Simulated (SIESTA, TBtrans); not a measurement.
# 9 atomic layers of AlAs(001), As-terminated, between Pt(100) leads (relaxed at zero bias, lead layers held): electron transport, part 2 of 3

A study of how the conductance of 9 atomic layers of AlAs(001), As-terminated, between Pt(100) leads (relaxed at zero bias, lead layers held) changes with the level of theory. The current runs along the third cell vector; the first and last atoms are layers of the leads.

SIESTA 5.4.2 and TBtrans 5.4.2; PBE, numerical atomic orbitals (DZP), PseudoDojo norm-conserving files converted to PSML; other levels are named step by step (the session's first sound run).

So far. Step 2 (Relaxing the channel): The path lists 4 of the run's 5 geometries; the energy of the last one is missing from the table. From the first geometry to the last the energy changes by -0.228 eV. Step 3 (Bulk run of the lead): SIESTA lists orbital radii in bohr. The longest on the lead's atoms, 6.39 bohr, is 3.38 Å, so two such orbitals overlap up to 6.77 Å; the nearest atoms of layers two apart are 10.12 Å apart.

### Step 4. Self-consistent junction, 0 V, case PBE, DZP, periodic

This step: PBE, numerical atomic orbitals (DZP), PseudoDojo norm-conserving files converted to PSML; periodic run of the junction (SIESTA 5.4.2).

System of this step: 9 atomic layers of AlAs(001), As-terminated, between Pt(100) leads as built, then relaxed. The cell holds 35 atoms: 26 Pt, 5 As and 4 Al. Its edges and angles: a = 3.970 Å, b = 3.970 Å, c = 38.939 Å, α = 90.0°, β = 90.0°, γ = 90.0°. Regions: left electrode layer, 8 atoms (8 Pt); scattering region, 19 atoms (10 Pt, 5 As and 4 Al); right electrode layer, 8 atoms (8 Pt). The structure's axis is c.

The junction runs as a periodic cell, and its Hamiltonian is saved for the transmission.

The input, DEV.fdf:

```
SystemLabel DEV
NumberOfAtoms 35
NumberOfSpecies 3
%block ChemicalSpeciesLabel
  1 78 Pt
  2 33 As
  3 13 Al
%endblock ChemicalSpeciesLabel
LatticeConstant 1.0 Ang
%block LatticeVectors
  3.970000 0.000000 0.000000
  0.000000 3.970000 0.000000
  0.000000 0.000000 38.938639
%endblock LatticeVectors
AtomicCoordinatesFormat Ang
%block AtomicCoordinatesAndAtomicSpecies
  0.000000 0.000000 0.992500 1
  1.985000 1.985000 0.992500 1
  1.985000 0.000000 2.977500 1
  0.000000 1.985000 2.977500 1
  0.000000 0.000000 4.962500 1
  1.985000 1.985000 4.962500 1
  1.985000 0.000000 6.947500 1
  0.000000 1.985000 6.947500 1
  0.000000 -0.000000 8.964557 1
  1.985000 1.985000 8.893621 1
  1.985000 -0.000000 10.868042 1
  -0.000000 1.985000 11.021324 1
  0.000000 0.000000 12.604684 2
  1.985000 -0.000000 14.092066 3
  1.985000 1.985000 15.548335 2
  0.000000 1.985000 17.016865 3
  0.000000 0.000000 18.477918 2
  1.985000 -0.000000 19.938008 3
  1.985000 1.985000 21.407454 2
  0.000000 1.985000 22.862725 3
  0.000000 0.000000 24.350144 2
  1.985000 0.000000 25.934419 1
  0.000000 1.985000 26.088553 1
  0.000000 0.000000 27.998945 1
  1.985000 1.985000 28.059533 1
  1.985000 -0.000000 30.027005 1
  -0.000000 1.985000 30.003014 1
  0.000000 0.000000 31.991139 1
  1.985000 1.985000 31.991139 1
  1.985000 0.000000 33.976139 1
  0.000000 1.985000 33.976139 1
  0.000000 0.000000 35.961139 1
  1.985000 1.985000 35.961139 1
  1.985000 0.000000 37.946139 1
  0.000000 1.985000 37.946139 1
%endblock AtomicCoordinatesAndAtomicSpecies
XC.Functional GGA
XC.Authors PBE
PAO.BasisSize DZP
PAO.EnergyShift 0.01 Ry
PAO.SplitNorm 0.15
Mesh.Cutoff 300 Ry
ElectronicTemperature 300 K
Spin non-polarized
MaxSCFIterations 200
SCF.MustConverge true
SCF.DM.Tolerance 0.0001
SCF.H.Tolerance 0.001 eV
SCF.Mixer.Method Pulay
SCF.Mixer.Weight 0.05
SCF.Mixer.History 10
WriteMullikenPop 1
%block kgrid.MonkhorstPack
  8 0 0 0.0
  0 8 0 0.0
  0 0 2 0.0
%endblock kgrid.MonkhorstPack
%block TS.Elecs
  Left
  Right
%endblock TS.Elecs
%block TS.Elec.Left
  HS ELEC.TSHS
  DM-init bulk
  chemical-potential Left
  semi-inf-direction -A3
  electrode-position 1
  bulk true
  Eta 0.0001 eV
  Out-of-core false
  tbt.Out-of-core false
%endblock TS.Elec.Left
%block TS.Elec.Right
  HS ELEC.TSHS
  DM-init bulk
  chemical-potential Right
  semi-inf-direction +A3
  electrode-position end -1
  bulk true
  Eta 0.0001 eV
  Out-of-core false
  tbt.Out-of-core false
%endblock TS.Elec.Right
%block TS.ChemPots
  Left
  Right
%endblock TS.ChemPots
%block TS.ChemPot.Left
  mu V/2
  contour.eq
    begin
      C-Left
      T-Left
    end
%endblock TS.ChemPot.Left
%block TS.Contour.C-Left
  part circle
  from -120.0 eV + V/2 to -10 kT + V/2
  points 40
  method g-legendre
%endblock TS.Contour.C-Left
%block TS.Contour.T-Left
  part tail
  from prev to inf
  points 10
  method g-fermi
%endblock TS.Contour.T-Left
%block TS.ChemPot.Right
  mu -V/2
  contour.eq
    begin
      C-Right
      T-Right
    end
%endblock TS.ChemPot.Right
%block TS.Contour.C-Right
  part circle
  from -120.0 eV - V/2 to -10 kT - V/2
  points 40
  method g-legendre
%endblock TS.Contour.C-Right
%block TS.Contour.T-Right
  part tail
  from prev to inf
  points 10
  method g-fermi
%endblock TS.Contour.T-Right
TS.Elecs.Neglect.Principal true
TS.Contours.Eq.Pole 2.5 eV
%block TS.Contours.nEq
  neq
%endblock TS.Contours.nEq
%block TS.Contour.nEq.neq
  part line
  from -|V|/2 - 5 kT to |V|/2 + 5 kT
  delta 0.02 eV
  method mid-rule
%endblock TS.Contour.nEq.neq
Diag.ParallelOverK true
SaveElectrostaticPotential true
DM.UseSaveDM true
SolutionMethod diagon
TS.HS.Save true
```

Started as:

```bash
$ OMP_NUM_THREADS=1 mpirun -n 4 siesta DEV.fdf > periodic.scf0.out
```

Output:

```text
[set-up: chosen lines alone; mixer, timer, moment and ruler lines and repeats of a warning are left out throughout]
                           *  WELCOME TO SIESTA  *
reinit: Reading from file DEV.fdf
reinit: System Label: DEV
Semicore shell(s) with  8 electrons included in the valence for Pt
Semicore shell(s) with 10 electrons included in the valence for As
# WARNING: This information might be incomplete!
siesta: System type = bulk
initatomlists: Number of atoms, orbitals, and projectors:     35   636   994
redata: Spin configuration                          = none
redata: Mesh Cutoff                                 =   300.0000 Ry
redata: Max. number of SCF Iter                     =      200
Total number of electrons:   555.000000
siesta: k-grid: Number of k-points = 77
Attempting to read DM from file... Failed...
InitMesh: MESH = 48 x 48 x 432 = 995328
InitMesh: Mesh cutoff (required, used) =   300.000   340.179 Ry
[...]
iscf     Eharris(eV)        E_KS(eV)     FreeEng(eV)     dDmax    Ef(eV) dHmax(eV)
   scf:    1   -93559.899624  -102553.611088  -102553.696602  1.011523  0.076458468.419762
   scf:    2   275939.023808     7306.496429     7306.470473 34.206082 -2.799188**********
   scf:    3  -110662.504028  -104514.567896  -104514.619695 34.343397 -1.634754313.243742
   scf:    4  -104677.055842  -106185.108911  -106185.196375  0.745584 -1.563492218.711504
   scf:    5  -106191.312821  -106571.190519  -106571.275454  0.330490 -1.509355145.417947
   scf:    6  -107003.351326  -106993.034240  -106993.118226  0.215889 -1.484474 26.239193
   scf:    7  -107017.912876  -107008.852304  -107008.941476  0.071641 -1.531085 15.022049
   scf:    8  -107009.020072  -107013.831693  -107013.924355  0.081365 -1.610820 13.814226
   scf:    9  -107033.093140  -107027.875126  -107027.974474  0.132344 -1.814196  9.431580
   scf:   10  -106896.655231  -106990.063438  -106990.164477  0.239173 -2.431502 48.637711
   scf:   11  -106750.866748  -106979.002319  -106979.113252  0.136835 -2.370316 60.395717
   scf:   12  -106752.834295  -106986.333335  -106986.439882  0.158659 -2.497866 58.431051
   scf:   13  -106888.410272  -107017.970638  -107018.080127  0.186342 -2.493826 41.403971
   scf:   14  -107017.326802  -107041.230183  -107041.339656  0.080921 -2.539969 13.141728
   scf:   15  -107043.007885  -107044.281654  -107044.390984  0.024962 -2.565189  2.662493
   scf:   16  -107044.442488  -107044.403630  -107044.513687  0.006273 -2.579958  1.312358
   scf:   17  -107044.430106  -107044.432547  -107044.542802  0.003203 -2.590209  0.394998
   scf:   18  -107044.431519  -107044.432888  -107044.543248  0.001629 -2.593929  0.427323
   scf:   19  -107044.434247  -107044.434808  -107044.545213  0.001260 -2.594550  0.208112
   scf:   20  -107044.433051  -107044.434798  -107044.545309  0.000907 -2.596995  0.230144
   scf:   21  -107044.436956  -107044.436582  -107044.547180  0.001411 -2.597889  0.127888
   scf:   22  -107044.435104  -107044.436805  -107044.547553  0.002104 -2.596356  0.177699
   scf:   23  -107044.437449  -107044.437402  -107044.548191  0.000630 -2.598072  0.114956
   scf:   24  -107044.437377  -107044.437432  -107044.548318  0.000625 -2.597922  0.074456
   scf:   25  -107044.437349  -107044.437409  -107044.548371  0.000400 -2.598817  0.079802
   scf:   26  -107044.437267  -107044.437364  -107044.548450  0.000573 -2.600165  0.036387
   scf:   27  -107044.437286  -107044.437339  -107044.548501  0.000552 -2.601943  0.012974
   scf:   28  -107044.437311  -107044.437332  -107044.548503  0.000096 -2.602252  0.016520
   scf:   29  -107044.437316  -107044.437326  -107044.548505  0.000049 -2.602367  0.017423
   scf:   30  -107044.437322  -107044.437328  -107044.548517  0.000156 -2.602858  0.009087
   scf:   31  -107044.437315  -107044.437322  -107044.548520  0.000100 -2.603137  0.007275
   scf:   32  -107044.437330  -107044.437327  -107044.548523  0.000053 -2.603152  0.004042
   scf:   33  -107044.437326  -107044.437327  -107044.548525  0.000073 -2.603242  0.002543
   scf:   34  -107044.437327  -107044.437327  -107044.548526  0.000054 -2.603311  0.001431
   scf:   35  -107044.437322  -107044.437325  -107044.548526  0.000019 -2.603362  0.001857
   scf:   36  -107044.437328  -107044.437326  -107044.548527  0.000024 -2.603357  0.001244
   scf:   37  -107044.437327  -107044.437327  -107044.548527  0.000025 -2.603363  0.001125
   scf:   38  -107044.437328  -107044.437327  -107044.548527  0.000018 -2.603358  0.000844
SCF Convergence by DM+H criterion
max |DM_out - DM_in|         :     0.0000177933
max |H_out - H_in|      (eV) :     0.0008444206
SCF cycle converged after 38 iterations
[...]
siesta: E_KS(eV) =          -107044.4373
[...]
Max    0.254677    constrained
[...]
siesta: Final energy (eV):
siesta:  Band Struct. =  -17664.290871
siesta:       Kinetic =   36819.136170
siesta:       Hartree =  214855.170769
siesta:         Edftu =       0.000000
siesta:       Eso     =       0.000000
siesta:    Ext. field =       0.000000
siesta:         Exch. =  -18956.627124
siesta:         Corr. =   -1200.802569
siesta:     Bulk bias =       0.000000
siesta:   Exch.-corr. =  -20157.429693
siesta:  Ion-electron = -469842.992195
siesta:       Ion-ion =  131281.677622
siesta:       Ekinion =       0.000000
siesta: D3 dispersion =       0.000000
siesta:         Total = -107044.437327
siesta:         Fermi =      -2.603358
[...]
WARNING: BASIS_ENTHALPY and BASIS_HARRIS_ENTHALPY files are deprecated. They will be removed in future releases.
[...]
Job completed
Job completed
```

The job ended after 24 min (4 MPI ranks of Arm Neoverse V1, shared host; peak memory 1.6 GiB).

Numbers from this step:

| Item | Value |
| --- | --- |
| free energy | -107044.5485 eV |
| Fermi energy | -2.603 eV |
| orbitals | 636 |
| lead step | 0.003534 eV |

This run is periodic; the leads' self-energies come in only at the next step. Counted from each run's Fermi level, the end layer's on-site energies lie 0.0035 eV from those of the bulk electrode, a small step on average.

### Step 5. T(E) at 0 V, case PBE, DZP, periodic

This step: PBE, numerical atomic orbitals (DZP), PseudoDojo norm-conserving files converted to PSML; Hamiltonian of the periodic cell between leads' self-energies (TBtrans 5.4.2).

With the Hamiltonian fixed, the transmission follows on an energy grid along the real axis; no further self-consistency is needed.

The input, TBT.fdf:

```
TS.Voltage 0 eV
TBT.HS DEV.TSHS
%block TBT.k
  14 0 0 0.0
  0 14 0 0.0
  0 0 1 0.0
%endblock TBT.k
%block TBT.Contour.line
  from -1.02 eV to 1.02 eV
  delta 0.04 eV
  method mid-rule
%endblock TBT.Contour.line
TBT.T.Bulk true
TBT.DOS.Gf true
TBT.T.Eig 0
TBT.Elecs.Eta 0.0001 eV
%include DEV.fdf
```

Started as:

```bash
$ OMP_NUM_THREADS=1 mpirun -n 4 tbtrans TBT.fdf > periodic.tbt0.out
```

Output:

```text
[set-up: chosen lines alone; mixer, timer, moment and ruler lines and repeats of a warning are left out throughout]
                           *  WELCOME TO TBtrans  *
reinit: Reading from file TBT.fdf
reinit: System Label: DEV
tbt: Number of transport k-points = 100
tbt: Electronic temperature (reference)             =  300.0000 K
tbt: No applied bias
tbt:           >> Electrodes <<
tbt: >> Left
tbt:   Chemical shift                               =    0.000000 eV
tbt:   Electronic temperature                       =  300.000000 K
tbt:   Electrode self-energy imaginary Eta          =  0.1000E-03 eV
tbt: >> Right
tbt:   Chemical shift                               =    0.000000 eV
tbt:   Electronic temperature                       =  300.000000 K
tbt:   Electrode self-energy imaginary Eta          =  0.1000E-03 eV
ts:              >> TBtrans contour <<
 Left principal cell is perfect!
 Right principal cell is perfect!
Region (19): [A]-device
  [ 9 -- 27 ]
  [ 1 -- 8 ]
  [ 9 -- 14 ]
  [ 28 -- 35 ]
  [ 21 -- 27 ]
Region (4): [TRI] device region
tbt: [memory] sum of electrode and sparse: 14.118 MB
tbt: Estimated file size of DEV.TBT.nc: 12.442 MB
[...]
Currents (ensure entire Fermi function window):
Left -> Right, V [V] / I [A]:  0.00000     V /  0.00000     A
Left -> Right, V [V] / P [W]:  0.00000     V /  0.00000     W
```

It took 9.5 min on 4 MPI ranks; peak memory 0.24 GiB.

This step gave:

| Quantity | Value |
| --- | --- |
| transmission at the Fermi level | 0.05409 |
| open channels of the lead | 4.118 |
| conductance | 0.03654 G₀ |
| conductance per area | 1.80e13 S/m² |

One spin. The transmission by energy, zero at the Fermi level:

```
energy (eV)  transmission
     -1.000        0.0196
     -0.920        0.0161
     -0.880        0.0143
     -0.800        0.0141
     -0.720        0.0154
     -0.640        0.0162
     -0.600        0.0174
     -0.520        0.0157
     -0.440        0.0183
     -0.360        0.0198
     -0.320        0.0252
     -0.240        0.0249
     -0.160        0.0267
     -0.120        0.0439
     -0.040        0.0253
      0.000        0.0541
      0.040        0.0255
      0.120        0.0313
      0.160        0.0407
      0.240        0.0507
      0.320        0.0544
      0.360        0.0426
      0.440        0.0346
      0.520        0.0333
      0.600        0.0338
      0.640        0.0527
      0.720        0.0612
      0.800        0.0649
      0.840        0.0842
      0.880        0.0840
      0.920        0.0817
      1.000        0.0840
```

At the mean Fermi level; k in fractions of b1, b2. Transmission by k, the first 40 of 100 rows:

```
      k1       k2    weight         t
 -0.4286        0    0.0102   0.04758
 -0.3571        0    0.0102   0.04971
 -0.2857        0    0.0102   0.03424
 -0.2143        0    0.0102   0.02617
 -0.1429        0    0.0102   0.08836
-0.07143        0    0.0102   0.09522
       0        0  0.005102    0.0893
     0.5        0  0.005102    0.0447
 -0.4286  0.07143    0.0102   0.04576
 -0.3571  0.07143    0.0102   0.05695
 -0.2857  0.07143    0.0102   0.02904
 -0.2143  0.07143    0.0102   0.02601
 -0.1429  0.07143    0.0102    0.8348
-0.07143  0.07143    0.0102   0.02117
       0  0.07143    0.0102   0.08454
 0.07143  0.07143    0.0102   0.02117
  0.1429  0.07143    0.0102    0.8348
  0.2143  0.07143    0.0102   0.02601
  0.2857  0.07143    0.0102   0.02904
  0.3571  0.07143    0.0102   0.05695
  0.4286  0.07143    0.0102   0.04576
     0.5  0.07143    0.0102   0.03339
 -0.4286   0.1429    0.0102  0.009084
 -0.3571   0.1429    0.0102  0.005313
 -0.2857   0.1429    0.0102   0.01426
 -0.2143   0.1429    0.0102  0.007719
 -0.1429   0.1429    0.0102   0.03627
-0.07143   0.1429    0.0102    0.7831
       0   0.1429    0.0102   0.07853
 0.07143   0.1429    0.0102    0.7831
  0.1429   0.1429    0.0102   0.03627
  0.2143   0.1429    0.0102  0.007719
  0.2857   0.1429    0.0102   0.01426
  0.3571   0.1429    0.0102  0.005313
  0.4286   0.1429    0.0102  0.009084
     0.5   0.1429    0.0102  0.004976
 -0.4286   0.2143    0.0102   4.80e-4
 -0.3571   0.2143    0.0102   4.41e-4
 -0.2857   0.2143    0.0102  0.006982
 -0.2143   0.2143    0.0102   0.01054
```

Mulliken DOS an atom, one spin over height of the atomic layer and energy from the Fermi level.

Ten even steps from '_' (0.02 states/eV) to '@' (1.24 states/eV), each cell a mean:
```
......______________......__
......______________......__
........__________..........
......______________........
......______________........
......______________........
::....______________....::..
--::..______________..------
====..______________..======
++--..______________..--++**
**==..______________..==**%%
##==....__________....==**@@
%%==__..__________....==##@@
%%++....__________....++##@@
##++....__________....++**##
**==__________________==**++
**==__________________==**++
**==__________________==**++
++==__________________==++==
++==__________________==++==
++==__________________==++==
++==__________________++**++
```
Columns: height of the atomic layer (Å) from 8.93 to 30.0 (not evenly spaced); rows upwards: energy from the Fermi level (eV) from -1 to 1.

One spin. The open channels of the lead by energy, zero at the Fermi level:

energy (eV), open channels of the lead and a bar from the least value:
```
   -1.000       3.94 #####################
   -0.920       3.94 #####################
   -0.880       3.98 #####################
   -0.800       3.92 #####################
   -0.720       4.00 #####################
   -0.640       4.12 ######################
   -0.600       4.26 ########################
   -0.520       4.26 ########################
   -0.440       4.26 ########################
   -0.360       4.38 #########################
   -0.320       4.53 ##########################
   -0.240       4.79 ############################
   -0.160       4.99 ##############################
   -0.120       4.89 #############################
   -0.040       4.44 #########################
    0.000       4.12 ######################
    0.040       3.74 ###################
    0.120       3.07 #############
    0.160       2.80 ###########
    0.240       2.45 ########
    0.320       2.37 #######
    0.360       1.88 ###
    0.440       1.87 ###
    0.520       1.58 
    0.600       1.62 
    0.640       1.70 #
    0.720       1.78 ##
    0.800       1.70 #
    0.880       1.70 #
    0.920       1.70 #
    1.000       1.70 #
```

One spin; device region. Table of density of states, device by energy, zero at the Fermi level; read off at these points:

energy (eV), density of states, device (states/eV) and a bar from the least value:
```
   -1.000        7.6 ###################
   -0.920        6.5 ###############
   -0.800        6.5 ###############
   -0.720        6.7 ################
   -0.600        7.4 ##################
   -0.520        7.8 ###################
   -0.440        7.4 ##################
   -0.320        9.7 ##########################
   -0.240       10.0 ###########################
   -0.200       10.7 ##############################
   -0.160       10.1 ############################
   -0.040        8.7 #######################
    0.000        8.7 #######################
    0.040        7.6 ###################
    0.080        8.4 ######################
    0.160        6.8 ################
    0.240        6.5 ###############
    0.320        5.3 ##########
    0.440        3.0 ##
    0.520        2.7 #
    0.600        2.6 #
    0.720        2.8 ##
    0.760        3.9 ######
    0.800        2.6 #
    0.920        2.5 #
    1.000        2.3
```

The conductance is 0.0365 G0. That is a thermal mean; T at the Fermi level itself gives 0.0541 G0, and T(E) is not smooth near it. By hand: With G0 = 2e²/h = 77.48 µS, G = 0.0365 × 77.48 µS = 2.83 µS, a resistance of 353 kΩ a cell. Per area that is a resistance of 0.0557 Ω µm². The largest transmission lies at k = (-0.14, 0.07), 0.83.

### Step 6. The junction at zero bias, case basis SZP

This step: PBE, numerical atomic orbitals (SZP), PseudoDojo norm-conserving files converted to PSML; periodic run of the junction (SIESTA 5.4.2).

Changed here: basis SZP. A smaller basis is cheaper as a rule and a larger one more complete; the conductance shows what that is worth. The electrode was run again at this level first.

DEV.fdf: that of step 4 with these lines changed.

```diff
@@ -54,3 +54,3 @@
 XC.Authors PBE
-PAO.BasisSize DZP
+PAO.BasisSize SZP
 PAO.EnergyShift 0.01 Ry
@@ -85,3 +85,3 @@
   Eta 0.0001 eV
-  Out-of-core false
+  Out-of-core true
   tbt.Out-of-core false
@@ -96,3 +96,3 @@
   Eta 0.0001 eV
-  Out-of-core false
+  Out-of-core true
   tbt.Out-of-core false
```

Started as:

```bash
$ OMP_NUM_THREADS=1 mpirun -n 4 siesta DEV.fdf > szp.scf0.out
```

Output:

```text
[...]
initatomlists: Number of atoms, orbitals, and projectors:     35   444   994
siesta: k-grid: Number of k-points = 77
Attempting to read DM from file... Failed...
InitMesh: MESH = 48 x 48 x 432 = 995328
[...]
iscf     Eharris(eV)        E_KS(eV)     FreeEng(eV)     dDmax    Ef(eV) dHmax(eV)
[...]
scf:   34  -107036.914871  -107036.914870  -107037.028049  0.000029 -2.697737  0.002819
   scf:   35  -107036.914869  -107036.914870  -107037.028050  0.000046 -2.697796  0.001385
   scf:   36  -107036.914871  -107036.914871  -107037.028050  0.000021 -2.697794  0.001216
   scf:   37  -107036.914872  -107036.914871  -107037.028050  0.000030 -2.697813  0.000796
[...]
SCF Convergence by DM+H criterion
max |DM_out - DM_in|         :     0.0000298842
max |H_out - H_in|      (eV) :     0.0007961769
SCF cycle converged after 37 iterations
siesta:         Total = -107036.914871
siesta:         Fermi =      -2.697813
Job completed
```

Wall time 6.4 min (4 MPI ranks); peak memory 1.3 GiB.

This step gave:

| Property | Result |
| --- | --- |
| free energy | -107037.0280 eV |
| Fermi energy | -2.698 eV |
| orbitals | 444 |
| lead step | 0.002318 eV |

Counted from each run's Fermi level, the end layer's on-site energies lie 0.0023 eV from those of the bulk electrode, a small step on average. The largest force on an atom between the electrode layers is 0.35 eV/Å.

[end of part 2 of 3]

[Logs are printed without paths, hosts, clocks, repeated set-up lines and the standing remarks that a program may print on its own settings, such as how far it seeks lower states.]

[Hosts, paths, dates, database ids (printed as entryN), source tags and the programs' standing remarks are cut or masked in the printed files.]

[The hand estimate by Mott's formula is printed only where it lies within 25 % of the full integral.]
